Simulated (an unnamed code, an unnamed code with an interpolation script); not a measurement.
# G0W0 band structure of Cs2KYF6 (Fm-3m)

Wanted: quasiparticle gap and band widths of Cs2KYF6 (Fm-3m) over the whole zone.

Main program and level: unnamed code; LDA, Wannier functions and G0W0, plane waves, PAW.

## (1) Starting point

It takes space group Fm-3m (No. 225, cubic). The conventional cell has a = 9.445 Å, b = 9.445 Å, c = 9.445 Å, α = 90.00°, β = 90.00°, γ = 90.00°. Nearest to K lie 6 F at 2.60 Å. Nearest to Cs lie 12 F at 3.35 Å. Nearest to Y lie 6 F at 2.13 Å. Nearest to F lie 1 Y at 2.13 Å and 1 K at 2.60 Å and 4 Cs at 3.35 Å. Farther neighbours and most contacts between anions are not listed.

The cell and positions come from the Crystallography Open Database and are kept as given unless a step says otherwise. Spin-orbit coupling is left out unless a step names it.

## (2) LDA bands

Levels along a band path, at the cheap level, show where the edges lie and whether the meshes to come will hold them.

This step: DFT, LDA, plane waves, PAW; PAW set soft_1.

The input, input.yaml:

```yaml
crystal:
  lattice:
    - [0.0, 4.7225, 4.7225]
    - [4.7225, 0.0, 4.7225]
    - [4.7225, 4.7225, 0.0]
  atoms:
    - { symbol: K, position: [0.5, 0.5, 0.5] }
    - { symbol: Cs, position: [0.25, 0.25, 0.25] }
    - { symbol: Cs, position: [0.75, 0.75, 0.75] }
    - { symbol: "Y", position: [0.0, 0.0, 0.0] }
    - { symbol: F, position: [0.775, 0.225, 0.225] }
    - { symbol: F, position: [0.225, 0.775, 0.225] }
    - { symbol: F, position: [0.225, 0.775, 0.775] }
    - { symbol: F, position: [0.775, 0.225, 0.775] }
    - { symbol: F, position: [0.225, 0.225, 0.775] }
    - { symbol: F, position: [0.775, 0.775, 0.225] }
kpoints:
  mp_grid: { grid: [4, 4, 4] }
  band_path:
    path:
      - [[0.0, 0.0, 0.0], [0.5, 0.0, 0.5], [0.625, 0.25, 0.625]]
      - [[0.375, 0.375, 0.75], [0.0, 0.0, 0.0], [0.5, 0.5, 0.5], [0.5, 0.25, 0.75], [0.5, 0.0, 0.5]]
    npoints: 10
hamiltonian:
  xc: lda
  pseudopotentials: { kind: paw, paw: { folder: soft_1 }, xc_functional: pbe }
scf:
  occupations: { method: fermi_dirac, width: 0.02 }
  n_extra_bands: 112
output:
  eigenvalues: true
  forces: true
  stress: true
  fatbands: true
  write_density: true
  write_potential: true
  elf: true
  volumetric_format: npy
```

Launch:

```
> dft run input.yaml --threads 2 --pin off --max-ram 92160MiB --backend cuda --events-out ev --progress --plain --runs-dir out --devices 1 --max-vram 13GiB
```

Numbers of over 12 decimals in the logs are rounded to 6 here.

The program printed:

```text
scf.n_extra_bands = 112 over 40 filled bands (N_el = 80.0): the run solves 152 bands
GPUs: using 1 of 1 available (devices: 1).
Engine: dft, x86_64-unknown-linux-gnu
Pseudopotentials: kind: paw
Pseudopotential: K, paw, valence charge 9, recommended cutoff 420 eV (normal), soft_1/K.paw
Pseudopotential: Cs, paw, valence charge 9, recommended cutoff 420 eV (normal), soft_1/Cs.paw
Pseudopotential: Y, paw, valence charge 11, recommended cutoff 420 eV (normal), soft_1/Y.paw
Pseudopotential: F, paw, valence charge 7, recommended cutoff 420 eV (normal), soft_1/F.paw
Functional definition: SPW92
  exchange = slater_x
  correlation = pw_c
device memory: the entry about to start is reckoned to put 4.5 GiB on a device that reports 44.9 GiB free (of which the cap on the GPU budget leaves the run 13.0 GiB)
GPU FFT provider: cuFFT
GPU libraries: cuBLAS 13.8.2, cuFFT 12.4.0, cuSOLVER 12.3.4
Crystal: 10 atoms, lattice volume = 210.642 Å³
Basis set: ecut = 420 eV, 4111 PW (Γ)
Bands: 152, of which v1, the nominal top of the filled ones, is band 40 counted from 1 (39 counted from 0)
Symmetry: 48 space group operations
Space group: Fm-3m (ITA 225), of the structure as read, at distance tolerance 5.9e-5 Å
k-points: 8 of 64
Non-local potential: K, projectors of the file, l = 0: 3, l = 1: 2, l = 2: 2
Non-local potential: Cs, projectors of the file, l = 0: 3, l = 1: 2, l = 2: 2, l = 3: 2
Non-local potential: Y, projectors of the file, l = 0: 3, l = 1: 2, l = 2: 2, l = 3: 1
Non-local potential: F, projectors of the file, l = 0: 2, l = 1: 2, l = 2: 1
PAW form: soft (Blöchl's): semilocal exchange-correlation on the pseudo side does not see the compensation charge
PAW frozen core: K, regenerated for the run's functional, and the local potential with it (the file was generated under x = pbe(κ = 0.804, μ = 0.219515), c = pbe(β = 0.066725))
PAW frozen core: Cs, regenerated for the run's functional, and the local potential with it (the file was generated under x = pbe(κ = 0.804, μ = 0.219515), c = pbe(β = 0.066725))
PAW frozen core: Y, regenerated for the run's functional, and the local potential with it (the file was generated under x = pbe(κ = 0.804, μ = 0.219515), c = pbe(β = 0.066725))
PAW frozen core: F, regenerated for the run's functional, and the local potential with it (the file was generated under x = pbe(κ = 0.804, μ = 0.219515), c = pbe(β = 0.066725))
PAW one-centre angular grid: K, 110 points (default); XC on 64 Gauss nodes
PAW one-centre angular grid: Cs, 194 points (default); XC on 64 Gauss nodes
PAW one-centre angular grid: Y, 590 points (default); XC on 64 Gauss nodes
PAW one-centre angular grid: F, 110 points (default); XC on 64 Gauss nodes
Initial density: superposition of atomic densities (chi_scale 0.1, normalization cell, long waves kept (reshape's long-wave potential 0.01 eV rms))
Initial wavefunctions: pseudopotential atomic-orbital guess
GPU buffer pool allocated for 91125 grid points (all kernels)
GPU transforms: local potential and band sums: pruned to the plane-wave sphere, on 45×45×45
Functional: x = slater, c = lda
SCF iter   1: F=—  HF=-21042.304507 eV  |F-HF|=—  |Δ(HF+E_count)|=         —  Δρ=1.55e-1  dr2=4.23e1  ethr=3.10e-3  ⟨swp⟩=5.4  Hψ=5707  notcnv=0  defer=554
preconditioner: auto → Resta (q_TF=auto, 2.322 Å⁻¹)  ε∞=1.7  [insulator: Δε(μ)=3.346 eV  Ē_g=25.192 eV  σ=0.020 eV  W_gap=1.00  n_scr=58 (ndim 8)  ℏωp=20.8 eV  f_vac=0.001  D(μ)=0.00/eV (n_scr^D=0)  ε∞_Penn≈1.7]
SCF iter   2: F=—  HF=-21033.661717 eV  |F-HF|=—  |Δ(HF+E_count)|=    8.64e0  Δρ=5.79e-2  dr2=8.03e0  ethr=3.10e-3  ⟨swp⟩=2.0  Hψ=1766  notcnv=0  defer=842
SCF iter   3: F=—  HF=-21031.366980 eV  |F-HF|=—  |Δ(HF+E_count)|=    2.29e0  Δρ=1.14e-2  dr2=4.74e-1  ethr=3.10e-3  ⟨swp⟩=3.1  Hψ=964  notcnv=0  defer=838
SCF iter   4: F=—  HF=-21031.176431 eV  |F-HF|=—  |Δ(HF+E_count)|=   1.91e-1  Δρ=1.33e-3  dr2=3.15e-3  ethr=5.92e-4  ⟨swp⟩=2.2  Hψ=1468  notcnv=0  defer=833
SCF iter   5: F=—  HF=-21031.176248 eV  |F-HF|=—  |Δ(HF+E_count)|=   1.83e-4  Δρ=1.81e-4  dr2=1.29e-4  ethr=3.94e-6  ⟨swp⟩=1.0  Hψ=1400  notcnv=0  defer=833
SCF iter   6: F=—  HF=-21031.176397 eV  |F-HF|=—  |Δ(HF+E_count)|=   1.49e-4  Δρ=4.42e-5  dr2=3.17e-6  ethr=1.61e-7  ⟨swp⟩=2.0  Hψ=524  notcnv=0  defer=833
SCF iter   7: F=—  HF=-21031.176590 eV  |F-HF|=—  |Δ(HF+E_count)|=   1.94e-4  Δρ=1.11e-5  dr2=1.56e-7  ethr=3.96e-9  ⟨swp⟩=2.0  Hψ=695  notcnv=0  defer=833
SCF iter   8: F=-21031.176590 eV  HF=-21031.176590 eV  |F-HF|=1.46e-11  |Δ(HF+E_count)|=   4.43e-8  Δρ=1.03e-6  dr2=1.30e-9  ethr=1.25e-10  ⟨swp⟩=19.0  Hψ=11008  notcnv=0
SCF 1 converged in 8 iterations: F = -21031.176590 eV  dr2 = 1.30e-9
[...]
device memory: the entry about to start is reckoned to put 3.6 GiB on a device that reports 44.8 GiB free (of which the cap on the GPU budget leaves the run 13.0 GiB)
NSCF: frozen V_eff on 62 k-points
SCF converged after 8 iterations
Free energy (F): -21031.176590 eV
Harris-Foulkes:  -21031.176590 eV  (|F-HF|=1.46e-11)
Internal energy: -21031.176590 eV  (E = F + TS)
E sigma→0 (E₀):  -21031.176590 eV
Fermi energy:    4.601837 eV
--- Per-component energies (eV) ---
  E_band       = -537.483944
  E_kinetic    = 2042.347695
  E_local      = -6015.978569  (includes V_loc(G=0)·N_el)
  E_nonlocal   = 630.531233
  E_hartree    = 2286.847636
  E_xc         = -1122.621785
  E_vxc        = -1235.681622  (∫ρ·V_xc dr)
  E_paw        = -14400.631345  (= ΣΔE_a)
  E_vpaw       = -532.404099  (= ΣTr[D̂ρ^β])
  E_aug_tail   = 0.004236  (compensation charges beyond the density's cutoff)
  E_ewald      = -4453.483406
  E_core_change = 1.807715  (= ΣΔE_core)
  E_smearing   = -0.000000  (= −TS)
  E_closure    = 0.000000  (closes the sum)
  Σ components = -21031.176590   (vs F -21031.176590, Δ=0.00e0)
--- Forces (eV/Å), atoms counted from 1 ---
  atom   1  K      0.00000000    -0.00000000     0.00000000
  atom   2  Cs    -0.00000000     0.00000000     0.00000000
  atom   3  Cs    -0.00000000    -0.00000000    -0.00000000
  atom   4  Y      0.00000000    -0.00000000    -0.00000000
  atom   5  F      0.49214228    -0.00000000     0.00000000
  atom   6  F      0.00000000     0.49214228    -0.00000000
  atom   7  F     -0.49214228     0.00000000     0.00000000
  atom   8  F      0.00000000    -0.49214228     0.00000000
  atom   9  F      0.00000000    -0.00000000     0.49214228
  atom  10  F      0.00000000    -0.00000000    -0.49214228
  max |Σ_I F_I| component: 1.11e-16 eV/Å
--- Stress (GPa, compression-positive) ---
       -1.762019      -0.000000       0.000000
       -0.000000      -1.762019       0.000000
        0.000000       0.000000      -1.762019
  P = ⅓ Tr σ = -1.7620 GPa (-17.620 kbar)
--- Band table (eV; the first three rows and the last of 8) ---
  k-point 0: bands = [... 36 lower, 1.3213, 1.3867, 1.3867, 1.3867, 7.7560, 9.2399, 9.2399, 9.9470, ... 108 higher]
  k-point 1: bands = [... 36 lower, 1.2339, 1.3499, 1.3499, 1.3519, 8.3647, 9.6297, 9.6297, 9.9497, ... 108 higher]
  k-point 2: bands = [... 36 lower, 1.1530, 1.3058, 1.3058, 1.3079, 9.5742, 9.6275, 10.0301, 10.0301, ... 108 higher]
  k-point 7: bands = [... 36 lower, 1.2772, 1.2772, 1.3165, 1.3165, 9.8360, 9.8360, 10.0311, 10.2984, ... 108 higher]
```

It took 9.7 s on 1 × NVIDIA H100 80GB HBM3 (shared by 6 runs) with 2 threads of AMD EPYC 7R13 (Zen 3), shared host; peak memory 1.1 GiB.

The column dr2 measures how far the density is from self-consistency, as an energy; F and HF (Harris–Foulkes) agree once it is small.

Numbers from this step:

| Quantity | Value |
| --- | --- |
| pressure | -1.762 GPa |
| filled bands | 40 |
| gap | 6.369 eV |
| valence top at | Γ |
| conduction bottom at | Γ |
| least direct gap | 6.369 eV |

The gap is direct, at Γ.

ELF in the ac plane of the conventional cell at fractional y = 0.000, with atoms of K and Y and F within 0.2 Å of it. It is the smooth field of the valence electrons, not physical close to the nuclei.

Values, 13 rows by 16 columns, each cell a mean:
```
0.76 0.48 0.46 0.73 0.74 0.25 0.45 0.82 0.82 0.65 0.14 0.67 0.74 0.63 0.32 0.76
0.41 0.19 0.12 0.33 0.28 0.05 0.08 0.27 0.30 0.13 0.03 0.22 0.35 0.18 0.12 0.37
0.70 0.64 0.12 0.01 0.01 0.02 0.31 0.62 0.65 0.43 0.07 0.01 0.01 0.05 0.50 0.74
0.74 0.56 0.10 0.01 0.01 0.06 0.54 0.74 0.69 0.67 0.14 0.01 0.01 0.04 0.43 0.73
0.23 0.10 0.02 0.10 0.19 0.10 0.21 0.47 0.50 0.29 0.07 0.17 0.15 0.03 0.06 0.20
0.79 0.54 0.11 0.59 0.73 0.55 0.23 0.66 0.69 0.36 0.38 0.72 0.67 0.21 0.35 0.77
0.75 0.73 0.18 0.73 0.66 0.68 0.41 0.76 0.69 0.59 0.53 0.67 0.76 0.31 0.53 0.81
0.67 0.40 0.08 0.48 0.65 0.44 0.16 0.51 0.56 0.25 0.30 0.64 0.58 0.15 0.26 0.64
0.31 0.16 0.02 0.05 0.09 0.05 0.30 0.60 0.62 0.43 0.08 0.08 0.06 0.02 0.10 0.28
0.73 0.63 0.13 0.01 0.00 0.06 0.54 0.75 0.71 0.67 0.14 0.01 0.00 0.05 0.50 0.76
0.71 0.56 0.09 0.03 0.02 0.02 0.21 0.46 0.49 0.29 0.04 0.02 0.03 0.05 0.42 0.71
0.43 0.18 0.19 0.48 0.42 0.10 0.14 0.43 0.47 0.25 0.05 0.33 0.50 0.30 0.11 0.38
0.72 0.55 0.51 0.71 0.76 0.29 0.50 0.82 0.78 0.70 0.16 0.71 0.70 0.66 0.38 0.78
```
Columns run along a (9.4 Å), rows up along c (9.4 Å), edges of the conventional cell, whose origin can differ from the input's. Atoms in or near the plane, at fractional coordinates: K at (0.50, 0.00), K at (0.00, 0.50), Y at (0.00, 0.00), Y at (0.50, 0.50), F at (0.22, 0.00), F at (0.73, 0.50), F at (0.78, 0.00), F at (0.28, 0.50), F at (0.00, 0.22), F at (0.50, 0.73), F at (0.50, 0.28), F at (0.00, 0.78).

Electrostatic potential energy in the ac plane of the conventional cell at fractional y = 0.000, with atoms of K and Y and F within 0.2 Å of it. With pseudopotentials it is smooth inside the atoms' cores, unlike the true potential.

Ten even steps from '0' (-44 eV) to '9' (10 eV), each cell a mean:
```
00485115998410269982138610
13689779998744589998689852
77899999999988899999999987
68999999999999999999999996
14999999999987999999999972
03999999999732599999999961
47999999999610399999999985
99999999999832699999999999
99999999999987899999999999
67999999998754689999999987
24799953687300158744799852
01699710276100037400499730
02699821386100048511599841
45899986898521368977999874
88999999999877789999999998
99999999999966899999999999
79999999999721499999999998
25999999999610399999999973
03999999999854799999999961
26999999999999999999999983
78999999999999999999999998
46899999999876799999999875
01587447998522479995368730
00374004997300169971027610
```
Columns run along a (9.4 Å; values clipped at the 3rd and 97th percentile), rows up along c (9.4 Å), edges of the conventional cell, whose origin can differ from the input's. Atoms in or near the plane, at fractional coordinates: K at (0.50, 0.00), K at (0.00, 0.50), Y at (0.00, 0.00), Y at (0.50, 0.50), F at (0.22, 0.00), F at (0.73, 0.50), F at (0.78, 0.00), F at (0.28, 0.50), F at (0.00, 0.22), F at (0.50, 0.73), F at (0.50, 0.28), F at (0.00, 0.78).

## (3) Wannier functions (Cs:6s Cs:5p F:2p Y:4d) on 8×8×8

Localised functions give a small Hamiltonian that interpolates between mesh points at no cost.

This step: maximally localised Wannier functions, LDA, plane waves, PAW; PAW set soft_1.

input.yaml, the sections that differ from step 2:

```yaml
kpoints:
  mp_grid: { grid: [4, 4, 4] }
scf:
  occupations: { method: fixed }
  n_extra_bands: 112
output:
  wannier:
    kmesh: [8, 8, 8]
    projections:
      - { species: Cs, l: s, shell: 6 }
      - { species: Cs, l: p, shell: 5 }
      - { species: F, l: p, shell: 2 }
      - { species: "Y", l: d, shell: 4 }
    minimise: true
    write_hr: true
    seedname: w
    conv_tol: 1.0e-06
    max_iter: 20000
    stability_check: false
    disentanglement:
      window: [-3.49, 14.95]
      frozen_window: [-3.49, 9.16]
      conv_tol: 1.0e-08
# crystal, hamiltonian: as in step 2
```

The program printed:

```text
[...]
GPUs: using 1 of 1 available (devices: 1).
[...]
GPU FFT provider: cuFFT
GPU libraries: cuBLAS 13.8.2, cuFFT 12.4.0, cuSOLVER 12.3.4
Crystal: 10 atoms, lattice volume = 210.642 Å³
Basis set: ecut = 420 eV, 4111 PW (Γ)
Bands: 152, of which v1, the nominal top of the filled ones, is band 40 counted from 1 (39 counted from 0)
Symmetry: 48 space group operations
[...]
k-points: 8 of 64
[...]
GPU buffer pool allocated for 91125 grid points (all kernels)
[...]
SCF iter   1: F=—  HF=-21042.305219 eV  |F-HF|=—  |Δ(HF+E_count)|=         —  Δρ=1.55e-1  dr2=4.26e1  ethr=3.10e-3  ⟨swp⟩=4.2  Hψ=4295  notcnv=0  defer=845
[...]
SCF iter   9: F=-21031.176590 eV  HF=-21031.176590 eV  |F-HF|=5.13e-9  |Δ(HF+E_count)|=   7.80e-8  Δρ=1.51e-6  dr2=6.56e-9  ethr=1.25e-10  ⟨swp⟩=14.2  Hψ=10123  notcnv=0
SCF 1 converged in 9 iterations: F = -21031.176590 eV  dr2 = 6.56e-9
[...]
NSCF: frozen V_eff on 8 k-points
the band table was solved once the SCF had ended and its energy, with any forces and stress, was formed, with the checks that follow a solve (4177 applications of the Hamiltonian). They found nothing against the state; the energy, forces and stress were not computed again (output.eigenvalues in the input reference)
[...]
the Wannier pass solved 32 of the 512 points of its mesh, and has the states at the others by symmetry: states obtained by the crystal's operations at points that were solved too leave a residual of 4.36e-13 eV (read by the count's bands and the next), within 5.56e-6 eV
SCF converged after 9 iterations
Free energy (F): -21031.176590 eV
[...]
Internal energy: -21031.176590 eV  (E = F + TS)
E sigma→0 (E₀):  -21031.176590 eV
Fermi energy:    1.386594 eV
[...]
--- Band table (eV; the first three rows and the last of 8) ---
  k-point 0: bands = [... 36 lower, 1.3212, 1.3866, 1.3866, 1.3866, 7.7560, 9.2399, 9.2399, 9.9470, ... 108 higher]
  k-point 1: bands = [... 36 lower, 1.2339, 1.3499, 1.3499, 1.3518, 8.3647, 9.6297, 9.6297, 9.9497, ... 108 higher]
  k-point 2: bands = [... 36 lower, 1.1529, 1.3057, 1.3057, 1.3078, 9.5742, 9.6275, 10.0301, 10.0301, ... 108 higher]
  k-point 7: bands = [... 36 lower, 1.2771, 1.2771, 1.3164, 1.3164, 9.8360, 9.8360, 10.0311, 10.2984, ... 108 higher]
Wannier search: line search 1 of at most 20000: gauge-dependent spread (as the search counts it) 6.6581374 Å², largest recent change 1.6e0 Å² against conv_tol 1.0e-6 Å², 0 stops escaped
```

Elapsed: 34 s, on 1 × NVIDIA H100 80GB HBM3 (shared by 6 runs) with 2 threads; peak memory 2.5 GiB; 39 s of CPU time.

Numbers from this step:

```
gauge-invariant spread     : 55.18 Å²
diagonal spread            : 0.004920 Å²
off-diagonal spread        : 5.149 Å²
total spread               : 60.33 Å²
least projectability       : 0.4579
localisation steps         : 70
disentanglement steps      : 406
r.m.s. interpolation error : 8.85e-4 eV
r.m.s. error near the gap  : 0.001019 eV
```

Near the gap the model misses directly solved bands by 1.0 meV r.m.s. and by 18 meV at most in the window tested. This tests the starting bands, not the corrections carried with them.

Wannier functions, by row:

```tsv
function	x (Å)	y (Å)	z (Å)	spread (Å²)	nearest atom	distance (Å)
1	2.361	2.361	2.361	8.409	Cs2	0
2	7.084	7.084	7.084	8.409	Cs3	0
3	2.361	2.361	2.361	1.403	Cs2	0
4	2.361	2.361	2.361	1.403	Cs2	0
5	2.361	2.361	2.361	1.403	Cs2	0
6	7.084	7.084	7.084	1.403	Cs3	0
7	7.084	7.084	7.084	1.403	Cs3	0
8	7.084	7.084	7.084	1.403	Cs3	0
9	2.123	4.722	4.722	0.616	F5	0.002
10	2.165	4.723	4.723	1.081	F5	0.04
11	2.123	4.722	4.722	0.616	F5	0.002
12	4.722	2.123	4.723	0.616	F6	0.002
13	4.723	2.123	4.722	0.616	F6	0.002
14	4.722	2.165	4.723	1.081	F6	0.04
15	7.322	4.722	4.722	0.616	F7	0.002
16	7.28	4.723	4.723	1.081	F7	0.04
17	7.322	4.722	4.722	0.616	F7	0.002
18	4.722	7.322	4.722	0.616	F8	0.002
19	4.723	7.322	4.722	0.616	F8	0.002
20	4.722	7.28	4.723	1.081	F8	0.04
21	4.722	4.723	2.165	1.08	F9	0.04
22	4.723	4.723	2.123	0.616	F9	0.002
23	4.723	4.723	2.123	0.616	F9	0.002
24	4.722	4.723	7.28	1.08	F10	0.04
25	4.723	4.722	7.322	0.616	F10	0.002
26	4.723	4.722	7.322	0.616	F10	0.002
27	0	0	0	7.472	Y4	0
28	0	0	0	2.093	Y4	0
29	0	0	0	2.093	Y4	0
30	0	0	0	7.471	Y4	0
31	0	0	0	2.093	Y4	0
```

Frozen up to 7.77 eV; above it the model need not follow the bands. The electronic bands at the labelled points (eV, zero at the valence-band top):

```tsv
point	band 37	band 38	band 39	band 40	band 41	band 42	band 43	band 44
Γ	-0.07	0.00	0.00	0.00	6.37	8.98	8.98	8.98
halfway	-0.11	-0.05	-0.05	0.00	7.12	8.96	9.06	9.06
X	-0.13	-0.08	-0.08	-0.01	8.10	8.94	9.12	9.12
halfway	-0.12	-0.11	-0.10	-0.02	8.21	8.97	9.12	9.12
U	-0.16	-0.15	-0.11	-0.03	8.49	8.92	9.03	9.11
jump to K	-0.16	-0.15	-0.11	-0.03	8.49	8.92	9.03	9.11
halfway	-0.10	-0.06	-0.05	-0.04	7.23	9.00	9.05	9.05
Γ	-0.07	0.00	0.00	0.00	6.37	8.98	8.98	8.98
halfway	-0.15	-0.04	-0.04	-0.03	6.98	9.00	9.03	9.03
L	-0.23	-0.08	-0.08	-0.08	8.47	8.54	9.06	9.06
halfway	-0.18	-0.13	-0.07	-0.07	8.60	8.66	9.07	9.08
W	-0.11	-0.11	-0.07	-0.07	8.75	8.75	9.08	9.08
halfway	-0.15	-0.12	-0.09	-0.02	8.30	9.00	9.11	9.12
X	-0.13	-0.08	-0.08	-0.01	8.10	8.94	9.12	9.12
```

The same for Kohn-Sham, solved directly:

```tsv
point	band 37	band 38	band 39	band 40	band 41	band 42	band 43	band 44
Γ	-0.07	0.00	0.00	0.00	6.37	7.85	7.85	8.56
X	-0.13	-0.08	-0.08	-0.01	7.98	8.28	8.63	8.74
U	-0.16	-0.15	-0.11	-0.03	8.31	8.40	8.60	8.80
K	-0.16	-0.15	-0.11	-0.03	8.31	8.40	8.60	8.80
Γ	-0.07	0.00	0.00	0.00	6.37	7.85	7.85	8.56
L	-0.23	-0.08	-0.08	-0.08	8.19	8.24	8.64	8.64
W	-0.11	-0.11	-0.07	-0.07	8.45	8.45	8.64	8.91
X	-0.13	-0.08	-0.08	-0.01	7.98	8.28	8.63	8.74
```

[end of part 1 of 2]

[Paths, hosts, dates, memory and timing lines, banners, echoed tables and standing remarks are left out of the program output.]

[Logs are printed without paths, hosts, clocks, repeated set-up lines and the standing remarks that a program may print on its own settings, such as how far it seeks lower states.]

[Runs of the session that timed out or met a known fault of the program may be left out.]

[Hosts, paths, dates, database ids (printed as entryN), source tags and the programs' standing remarks are cut or masked in the printed files.]
